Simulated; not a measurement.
# Simulated STM of C5H5N on 2H-MoS2, top site, part 2 of 4

Aim: Tersoff-Hamann images and vacuum spectra of C5H5N on 2H-MoS2, top site.

Plane-wave DFT, PBE-D3(BJ), built-in PAW (the session's first sound run).

So far. Step 2 (Relaxing the slab): The gap is 1.64 eV.

**3. Images and spectra**

This step: plane-wave DFT, PBE-D3(BJ), built-in PAW; Tersoff-Hamann images.

In the Tersoff-Hamann model the current follows the density of the states between the Fermi level and the bias, at the tip's place. That density is a faint tail, so the mesh is dense, empty bands are added and converged tightly, and narrow windows give the spectrum.

input.yaml

```yaml
crystal:
  lattice:
    - [9.54, 0.0, 0.0]
    - [-4.77, 8.2618823521, 0.0]
    - [0.0, 0.0, 23.3625977373]
  atoms:
    - { symbol: S, position: [0.11111111, 0.22222222, 0.3638294035] }
    - { symbol: S, position: [0.1114061824, 0.5557506971, 0.3640629378] }
    - { symbol: S, position: [0.1113512036, 0.8887893855, 0.364079965] }
    - { symbol: S, position: [0.4444003883, 0.2218722346, 0.3640732372] }
    - { symbol: S, position: [0.4443445147, 0.5557506971, 0.3640629378] }
    - { symbol: S, position: [0.4443680578, 0.8887361156, 0.3643149448] }
    - { symbol: S, position: [0.7774718464, 0.2218722346, 0.3640732372] }
    - { symbol: S, position: [0.7777108004, 0.5554216008, 0.3640925351] }
    - { symbol: S, position: [0.7774381819, 0.8887893855, 0.364079965] }
    - { symbol: Mo, position: [-8.26117e-05, -0.0001652235, 0.430640003] }
    - { symbol: Mo, position: [-4.8379e-05, 0.3333917174, 0.4306397388] }
    - { symbol: Mo, position: [1.0355e-06, 0.666492937, 0.4307676025] }
    - { symbol: Mo, position: [0.3332701082, -5.97958e-05, 0.4309563576] }
    - { symbol: Mo, position: [0.3334400964, 0.3333917174, 0.4306397388] }
    - { symbol: Mo, position: [0.3332078231, 0.6664156463, 0.4310091703] }
    - { symbol: Mo, position: [0.666670096, -5.97958e-05, 0.4309563576] }
    - { symbol: Mo, position: [0.6666095355, 0.333219071, 0.4307763088] }
    - { symbol: Mo, position: [0.6664919015, 0.666492937, 0.4307676025] }
    - { symbol: S, position: [0.1110836007, 0.2221672015, 0.4967579736] }
    - { symbol: S, position: [0.1107990694, 0.5552116363, 0.4976151277] }
    - { symbol: S, position: [0.1107320987, 0.8886468835, 0.4975331061] }
    - { symbol: S, position: [0.4444757503, 0.2224773495, 0.4975290249] }
    - { symbol: S, position: [0.444412567, 0.5552116363, 0.4976151277] }
    - { symbol: S, position: [0.4443868007, 0.8887736013, 0.4977374796] }
    - { symbol: S, position: [0.7780015993, 0.2224773495, 0.4975290249] }
    - { symbol: S, position: [0.7777276433, 0.5554552867, 0.4975426721] }
    - { symbol: S, position: [0.7779147848, 0.8886468835, 0.4975331061] }
    - { symbol: "N", position: [0.1953585089, 0.3907170179, 0.6282046343] }
    - { symbol: C, position: [0.0254763957, 0.0509527914, 0.6326943334] }
    - { symbol: C, position: [0.2728725222, 0.3060005823, 0.6292467082] }
    - { symbol: C, position: [0.0331280601, 0.3060005823, 0.6292467082] }
    - { symbol: C, position: [0.9430258448, 0.1371909748, 0.6314736159] }
    - { symbol: C, position: [0.19416513, 0.1371909748, 0.6314736159] }
    - { symbol: H, position: [0.9595197461, 0.9190394921, 0.6337164846] }
    - { symbol: H, position: [0.4049778931, 0.3769742545, 0.6276019514] }
    - { symbol: H, position: [0.9719963615, 0.3769742545, 0.6276019514] }
    - { symbol: H, position: [0.8111996594, 0.0752080529, 0.6315537916] }
    - { symbol: H, position: [0.2640083935, 0.0752080529, 0.6315537916] }
kpoints:
  mp_grid: { grid: [6, 6, 1] }
hamiltonian:
  xc: pbe
  dispersion: d3bj
scf:
  occupations: { method: fermi_dirac, width: 0.05 }
  convergence: { dr2_threshold: 1.0e-09 }
  n_extra_bands: 51
efield:
  axis: 3
  dipole_correction: true
  ramp_position: 0.97
  ramp_width: 0.06
output:
  band_densities:
    - { e_range: [-1.0, 0] }
    - { e_range: [-1.5, 0] }
    - { e_range: [-2.5, 0] }
    - { e_range: [0, 1.0] }
    - { e_range: [0, 1.5] }
    - { e_range: [0, 2.5] }
    - { e_range: [-3.0, -2.8] }
    - { e_range: [-2.8, -2.6] }
    - { e_range: [-2.6, -2.4] }
    - { e_range: [-2.4, -2.2] }
    - { e_range: [-2.2, -2.0] }
    - { e_range: [-2.0, -1.8] }
    - { e_range: [-1.8, -1.6] }
    - { e_range: [-1.6, -1.4] }
    - { e_range: [-1.4, -1.2] }
    - { e_range: [-1.2, -1.0] }
    - { e_range: [-1.0, -0.8] }
    - { e_range: [-0.8, -0.6] }
    - { e_range: [-0.6, -0.4] }
    - { e_range: [-0.4, -0.2] }
    - { e_range: [-0.2, 0.0] }
    - { e_range: [0.0, 0.2] }
    - { e_range: [0.2, 0.4] }
    - { e_range: [0.4, 0.6] }
    - { e_range: [0.6, 0.8] }
    - { e_range: [0.8, 1.0] }
    - { e_range: [1.0, 1.2] }
    - { e_range: [1.2, 1.4] }
    - { e_range: [1.4, 1.6] }
    - { e_range: [1.6, 1.8] }
    - { e_range: [1.8, 2.0] }
    - { e_range: [2.0, 2.2] }
    - { e_range: [2.2, 2.4] }
    - { e_range: [2.4, 2.6] }
    - { e_range: [2.6, 2.8] }
    - { e_range: [2.8, 3.0] }
  band_residual_tolerance: 0.0001
  dos: { projected: true, e_range: [-5, 4] }
  write_potential: true
  write_density: true
  volumetric_format: npy
basis:
  ecutwfc: "600 eV"
```

The run is started by

```
dft run input.yaml --threads 4 --pin off --max-ram 12288MiB --backend cpu --events-out ev --progress --plain --runs-dir out
```

Numbers of over 12 decimals in the logs are rounded to 6 here.

Output:

```text
[...]
Crystal: 38 atoms, lattice volume = 1841.402 Å³
Basis set: ecut = 600 eV, 61359 PW (Γ)
Bands: 183, of which v1, the nominal top of the filled ones, is band 132 counted from 1 (131 counted from 0)
Symmetry: 2 space group operations
[...]
k-points: 13 of 36 (time reversal used)
[...]
SCF iter   1: F=—  HF=-62592.570701 eV  |F-HF|=—  |Δ(HF+E_count)|=         —  Δρ=3.36e-3  dr2=2.38e-1  ethr=1.77e-3  p=0.183 e·Å  D=1.80e-2 V/Å  ΔV_dip=-0.42 eV  dr2_dipole=9.92e-3  V_vac-E_F(+/−)=4.83/5.25 eV  ⟨swp⟩=7.6  Hψ=9923  notcnv=0  defer=156
[...]
SCF iter  16: F=-62592.604706 eV  HF=-62592.604706 eV  |F-HF|=1.89e-10  |Δ(HF+E_count)|=   1.22e-9  Δρ=8.74e-8  dr2=1.47e-10  ethr=1.00e-12  p=0.080 e·Å  D=7.85e-3 V/Å  ΔV_dip=-0.18 eV  dr2_dipole=1.01e-13  V_vac-E_F(+/−)=4.89/5.07 eV  ⟨swp⟩=56.2  Hψ=12048  notcnv=0
SCF 1 converged in 16 iterations: F = -62592.604706 eV  dr2 = 1.47e-10
[...]
WARN: The input density's exchange-correlation potential varies sharply where the density is thin. Do not read a vacuum level from v_tot or v_xc, or from such a field of the output density. On a cell that repeats whose density bears no net charge and no dipole along the vacuum's axis use v_es (v_loc + v_h of the components); under efield.dipole_correction with no amplitude use v_es + v_field, which holds any external [...]
SCF converged after 16 iterations
the last check of whether an eigenvalue changes by more than its tolerance under the output density was not made (no_room)
Free energy (F): -62592.604706 eV
[...]
Internal energy: -62592.604706 eV  (E = F + TS)
E sigma→0 (E₀):  -62592.604706 eV
Entropy (-TS):   -0.000000 eV (-0.000 meV/atom)
Fermi energy:    -0.381268 eV
Dipole field:    D = 0.007852 V/Å  (p = 0.079901 e·Å, saw-weighted, corrected)
Work function:   Φ+ = 4.8910 eV   Φ− = 5.0744 eV
[...]
--- Band table (eV; the first three rows and the last of 13) ---
  k-point 0: bands = [... 128 lower, -1.6145, -1.2706, -1.2694, -1.2250, 0.4103, 0.4108, 0.9640, 0.9656, ... 47 higher]
  k-point 1: bands = [... 128 lower, -1.6159, -1.3682, -1.3664, -1.2469, 0.5342, 0.5344, 0.8756, 0.8773, ... 47 higher]
  k-point 2: bands = [... 128 lower, -1.6219, -1.5663, -1.5586, -1.3318, 0.7522, 0.7564, 0.7825, 0.7849, ... 47 higher]
  k-point 12: bands = [... 128 lower, -1.6882, -1.6176, -1.5856, -1.4360, 0.7646, 0.7981, 0.8936, 0.9240, ... 47 higher]
--- Band densities, each state counted as filled ---
  window                                       electrons  max residual (eV)  cut levels
  e_range: [-1, 0]                              1.833333             1.4e-6           0
  e_range: [-1.5, 0]                           11.166667             2.1e-6           0
  e_range: [-2.5, 0]                           36.611111             2.1e-6           0
  e_range: [0, 1]                               0.777778             1.9e-5           0
  e_range: [0, 1.5]                            16.777778             1.9e-5           0
  e_range: [0, 2.5]                            49.833333             3.5e-5           0
  e_range: [-3, -2.8]                           4.333333             8.4e-7           0
  e_range: [-2.8, -2.6]                         9.611111             9.1e-7           0
  e_range: [-2.6, -2.4]                         5.888889             1.1e-6           0
  e_range: [-2.4, -2.2]                         4.500000             1.4e-6           0
  e_range: [-2.2, -2]                           4.388889             1.5e-6           0
  e_range: [-2, -1.8]                           5.388889             1.6e-6           0
  e_range: [-1.8, -1.6]                         4.722222             1.3e-6           0
  e_range: [-1.6, -1.4]                         5.166667             1.3e-6           0
  e_range: [-1.4, -1.2]                         6.000000             2.1e-6           0
  e_range: [-1.2, -1]                           2.333333             1.8e-6           0
  e_range: [-1, -0.8]                           1.833333             1.4e-6           0
  e_range: [-0.8, -0.6]                         0.000000                  -           0
  e_range: [-0.6, -0.4]                         0.000000                  -           0
  e_range: [-0.4, -0.2]                         0.000000                  -           0
  e_range: [-0.2, 0]                            0.000000                  -           0
  e_range: [0, 0.2]                             0.000000                  -           0
  e_range: [0.2, 0.4]                           0.000000                  -           0
  e_range: [0.4, 0.6]                           0.000000                  -           0
  e_range: [0.6, 0.8]                           0.111111             1.2e-5           0
  e_range: [0.8, 1]                             0.666667             1.9e-5           0
  e_range: [1, 1.2]                             3.666667             1.0e-5           0
  e_range: [1.2, 1.4]                          11.500000             1.1e-5           0
  e_range: [1.4, 1.6]                           4.666667             1.0e-5           0
  e_range: [1.6, 1.8]                          10.000000             2.7e-5           0
  e_range: [1.8, 2]                             7.944444             3.5e-5           0
  e_range: [2, 2.2]                             3.222222             3.3e-5           0
  e_range: [2.2, 2.4]                           6.333333             3.3e-5           0
  e_range: [2.4, 2.6]                           4.222222             3.4e-5           0
  e_range: [2.6, 2.8]                           3.388889             3.2e-5           0
  e_range: [2.8, 3]                             2.722222             3.4e-5           0
```

Run time: 10 min. Hardware: 4 threads of Arm Neoverse V1, shared host; peak memory 12 GiB.

Numbers from this step:

```yaml
decay_constant_at_minus_1_v: 1.292 Å⁻¹
decay_constant_at_minus_1p5_v: 1.416 Å⁻¹
decay_constant_at_minus_2p5_v: 1.507 Å⁻¹
decay_constant_at_plus_1_v: 1.196 Å⁻¹
decay_constant_at_plus_1p5_v: 1.106 Å⁻¹
decay_constant_at_plus_2p5_v: 1.058 Å⁻¹
```

Tip height over the top atom over a1 and a2. Constant current at the density 5.212e-08 e/Å^3, sample bias +1.5 V.

Values in Å, 12 rows by 16 columns, each cell a mean:
```
4.89 4.82 4.70 4.51 4.28 4.04 3.86 3.79 3.80 3.91 4.13 4.37 4.59 4.76 4.86 4.90
4.59 4.48 4.32 4.10 3.91 3.77 3.69 3.69 3.73 3.85 4.04 4.25 4.44 4.57 4.64 4.64
4.19 4.07 3.93 3.79 3.69 3.63 3.61 3.63 3.68 3.78 3.92 4.06 4.19 4.28 4.30 4.26
3.86 3.80 3.75 3.70 3.67 3.65 3.66 3.68 3.71 3.76 3.81 3.87 3.92 3.95 3.94 3.91
3.82 3.85 3.89 3.93 3.95 3.95 3.93 3.89 3.85 3.81 3.79 3.79 3.79 3.79 3.79 3.80
4.06 4.17 4.25 4.29 4.31 4.29 4.24 4.16 4.04 3.92 3.83 3.80 3.79 3.81 3.86 3.95
4.42 4.52 4.58 4.60 4.59 4.56 4.49 4.36 4.19 4.01 3.88 3.84 3.86 3.96 4.11 4.29
4.72 4.79 4.82 4.82 4.80 4.74 4.63 4.46 4.25 4.04 3.92 3.92 4.02 4.23 4.44 4.61
4.93 4.98 4.99 4.97 4.92 4.82 4.66 4.44 4.21 4.02 3.97 4.06 4.26 4.52 4.71 4.85
5.05 5.08 5.07 5.03 4.93 4.79 4.58 4.32 4.10 3.99 4.04 4.22 4.47 4.71 4.88 4.99
5.09 5.10 5.06 4.97 4.83 4.63 4.37 4.12 3.97 3.96 4.11 4.35 4.60 4.82 4.96 5.05
5.04 5.01 4.93 4.79 4.59 4.36 4.09 3.92 3.87 3.94 4.15 4.40 4.64 4.83 4.95 5.02
```
Columns: a1 from 0 to 0.975; rows upwards: a2 from 0 to 0.975.

Tip height over the top atom over a1 and a2. Constant current at the density 2.496e-08 e/Å^3, sample bias -1.5 V.

Ten even steps from '0' (3.38 Å) to '9' (5.05 Å):
```
777666555544333445555666777
666655554443333444555566666
655544444444444444444555666
554444444444444444444455555
433333445555555443333344554
322234456666665443222344443
211235567777765532112333332
101346778888776431012233221
002467788888776420011222210
014578899998875410011111100
025678999998765200011111100
146789999998764111111111110
356899999998653122222222222
467899999987643233222223323
567899999876543333333333334
678899998876544443333344445
678899988765554443334444556
778888887766555444344455566
778888877766555444444555667
788888877766555444445566677
788888777766554444455666777
888888777666554444455667777
888887777665544444556667778
888887776665544444556677778
888777766655443444556677778
777777666554433445556667777
777766665544333445556667777
```
Columns: a1 from 0 to 0.975; rows upwards: a2 from 0 to 0.975.

Tip height over the top atom over a1 and a2. Constant current at the density 4.750e-09 e/Å^3, sample bias -1 V.

Ten even steps from '0' (3.36 Å) to '9' (5.08 Å):
```
998887665433222334566788899
888776554322222234556778888
777665443221112234456677788
766654332111111233456667777
655443221100011223445566666
544332110000001123344555555
443221100000001122344445444
332211000000001122333444433
222111000000011122233333333
222111111111111222222222222
222222222222222222222222222
333333333333333322222222222
344444444444443332222222233
445555555555444333222223334
556666666665554433222233445
667777777766554433222334556
777788877776654433233345566
788888888776654433333455677
888999888877654433334556778
899999988876654333344567788
999999998876554333345677889
999999988776544333455678899
999999988765543333456778899
999999887765433334456788999
999999877654433334556788999
999998876544332334566788999
999887765543222334566788899
```
Columns: a1 from 0 to 0.975; rows upwards: a2 from 0 to 0.975.

Tip height over the top atom over a1 and a2. Constant current at the density 1.882e-07 e/Å^3, sample bias -2.5 V.

Ten even steps from '_' (3.11 Å) to '@' (4.95 Å):
```
%%%%%%%%%%%%%%####**++==::::::==++**####%%%%%%%%%%%%%%
######%%######**++++--::::::::--++++**######%%########
##########****++==--::::..::::--==++****##############
**********++====--::::::::::::--====++****************
++++++++====----::::::::::::::----====++++++++++++++++
======------::----------------::------================
--::::::::::----==========----::::::::::--------------
......::::--====++++++++====--::::......::::::::::::..
__..::----==++++++++++++++==----::..____............__
..::--==++++************++++==--::....______________..
--====++++**************++++====--::..__________....::
==++++******########******++++==----::..______..::--==
******##################******++==--::..__....::--==++
############################**++++==::....::--==++****
##%%%%##############%%%%######**++==--::::--==++**####
%%%%%%%%########%%%%%%%%%%####**++==--::--==++**##%%%%
@@%%%%%%##**##%%%%%%@@%%%%%%##**++==----==++**##%%%%%%
@@@@%%##****##%%@@@@@@@@%%%%##**++==--==++**##%%%%@@@@
@@@@%%##**##%%@@@@@@@@@@%%%%##**++====++**##%%%%@@@@@@
@@@@%%####%%@@@@@@@@@@@@%%##**++====++**##%%%%@@@@@@@@
@@%%######%%@@@@@@@@@@@@%%##**++====++**##%%@@@@@@@@@@
@@%%####%%@@@@@@@@@@@@%%##**++====++**##%%%%@@@@@@@@@@
@@%%%%%%@@@@@@@@@@@@%%%%##**++====++**##%%@@@@@@@@@@@@
%%%%%%%%@@@@@@@@@@@@%%##**++======++####%%@@@@@@@@@@@@
%%%%%%@@@@@@@@@@@@%%##**++==--==++**##%%%%@@@@@@@@@@%%
%%%%%%@@@@@@@@%%%%##**++==----==++**##%%%%@@@@@@@@%%%%
%%%%%%%%%%%%%%%%##**++==--::--==++**####%%%%%%%%%%%%%%
```
Columns: a1 from 0 to 0.975; rows upwards: a2 from 0 to 0.975.

Density over a1 and a2. Constant height 4.5 Å over the top atom, sample bias +1.5 V.

Values in units of 1e-7 e/Å³, 12 rows by 16 columns, each cell a mean:
```
1.3 1.1 0.8 0.6 0.4 0.2 0.1 0.1 0.1 0.2 0.3 0.4 0.6 0.9 1.2 1.3
0.7 0.5 0.4 0.3 0.2 0.1 0.1 0.1 0.1 0.1 0.2 0.3 0.5 0.6 0.7 0.7
0.3 0.2 0.2 0.1 0.1 0.1 0.1 0.1 0.1 0.1 0.2 0.2 0.3 0.3 0.4 0.3
0.1 0.1 0.1 0.1 0.1 0.1 0.1 0.1 0.1 0.1 0.1 0.2 0.2 0.2 0.2 0.2
0.1 0.1 0.2 0.2 0.2 0.2 0.2 0.2 0.1 0.1 0.1 0.1 0.1 0.1 0.1 0.1
0.2 0.3 0.3 0.3 0.4 0.3 0.3 0.3 0.2 0.2 0.1 0.1 0.1 0.1 0.1 0.2
0.5 0.6 0.6 0.7 0.7 0.6 0.5 0.4 0.3 0.2 0.1 0.1 0.1 0.2 0.2 0.3
0.9 1.0 1.1 1.1 1.0 0.9 0.7 0.5 0.3 0.2 0.2 0.2 0.2 0.3 0.5 0.7
1.4 1.5 1.6 1.5 1.4 1.1 0.8 0.5 0.3 0.2 0.2 0.2 0.3 0.6 0.9 1.2
1.9 2.0 2.0 1.7 1.4 1.0 0.6 0.4 0.2 0.2 0.2 0.3 0.5 0.8 1.2 1.6
2.1 2.1 1.9 1.5 1.1 0.7 0.4 0.3 0.2 0.2 0.2 0.4 0.7 1.1 1.5 1.9
1.8 1.7 1.4 1.0 0.7 0.4 0.2 0.2 0.1 0.2 0.3 0.4 0.7 1.1 1.5 1.7
```
Columns: a1 from 0 to 0.975; rows upwards: a2 from 0 to 0.975.

Local density of states 4 A over the top atom against energy, zero at the Fermi level of the run, which the smearing sets inside the gap; values in e/(Å³ eV):

```csv
energy (eV),mean over the cell,over N (atom 28),over C (atom 29),over H (atom 34)
-2.90,2.8e-8,1.1e-7,1.6e-7,1.2e-7
-2.70,7.4e-7,9.7e-7,6.6e-6,4.9e-6
-2.30,2.4e-7,1.9e-7,1.4e-6,1.0e-6
-2.10,1.0e-6,1.4e-7,8.6e-7,5.5e-7
-1.70,1.9e-7,8.7e-8,2.9e-7,1.7e-7
-1.50,9.1e-8,1.2e-7,2.4e-7,1.4e-7
-1.10,6.6e-8,1.1e-7,2.8e-7,1.6e-7
-0.90,8.7e-8,1.1e-7,4.4e-7,2.4e-7
-0.50,0,0,0,0
-0.30,0,0,0,0
-0.10,0,0,0,0
0.30,0,0,0,0
0.50,0,0,0,0
0.90,1.2e-9,1.5e-9,3.2e-9,2.2e-9
1.10,1.6e-7,2.3e-7,7.2e-7,4.5e-7
1.50,3.9e-7,6.0e-7,1.4e-6,8.4e-7
1.70,6.9e-7,1.0e-6,2.5e-6,1.6e-6
2.10,3.6e-7,4.1e-7,1.0e-6,1.1e-6
2.30,1.2e-6,1.2e-6,2.9e-6,4.5e-6
2.70,1.1e-5,4.8e-6,2.4e-6,2.2e-5
2.90,1.9e-5,9.8e-6,4.0e-6,4.1e-5
```

States from -2.5 to 0 eV. Table of planar mean of the window's density by height over the top atom:

```csv
height over the top atom (Å),planar mean of the window's density (e/Å³)
1.50,0.00161
1.75,7.6e-4
2.00,3.6e-4
2.25,1.7e-4
2.50,8.0e-5
2.75,3.8e-5
3.00,1.8e-5
3.25,8.2e-6
3.50,3.8e-6
3.75,1.8e-6
4.00,8.5e-7
4.25,4.0e-7
4.50,1.9e-7
4.75,8.9e-8
5.00,4.3e-8
5.25,2.0e-8
5.50,9.8e-9
5.75,4.7e-9
6.00,2.3e-9
6.25,1.1e-9
6.50,5.4e-10
6.75,2.6e-10
7.00,1.3e-10
```

Projected DOS per atom over height of the atomic layer and energy from the Fermi level. Layers: S9 Mo9 S9 H5C5N from below.

Ten even steps from '_' (0.00 states/eV) to '@' (2.85 states/eV), each cell a mean:
```
__::____
::--::..
..::....
..--..__
::**::__
--@@--__
::@@::__
__..____
________
________
________
________
__--__..
..**..__
--..--..
--..--__
==--==__
..::..__
..::..__
======..
::::::__
======__
```
Columns: height of the atomic layer (Å) from 8.51 to 14.7 (not evenly spaced); rows upwards: energy from the Fermi level (eV) from -4.97 to 3.92.

[end of part 2 of 4]

[Logs are printed without paths, hosts, clocks, repeated set-up lines and the standing remarks that a program may print on its own settings, such as how far it seeks lower states.]

[Hosts, paths, dates, database ids (printed as entryN), source tags and the programs' standing remarks are cut or masked in the printed files.]
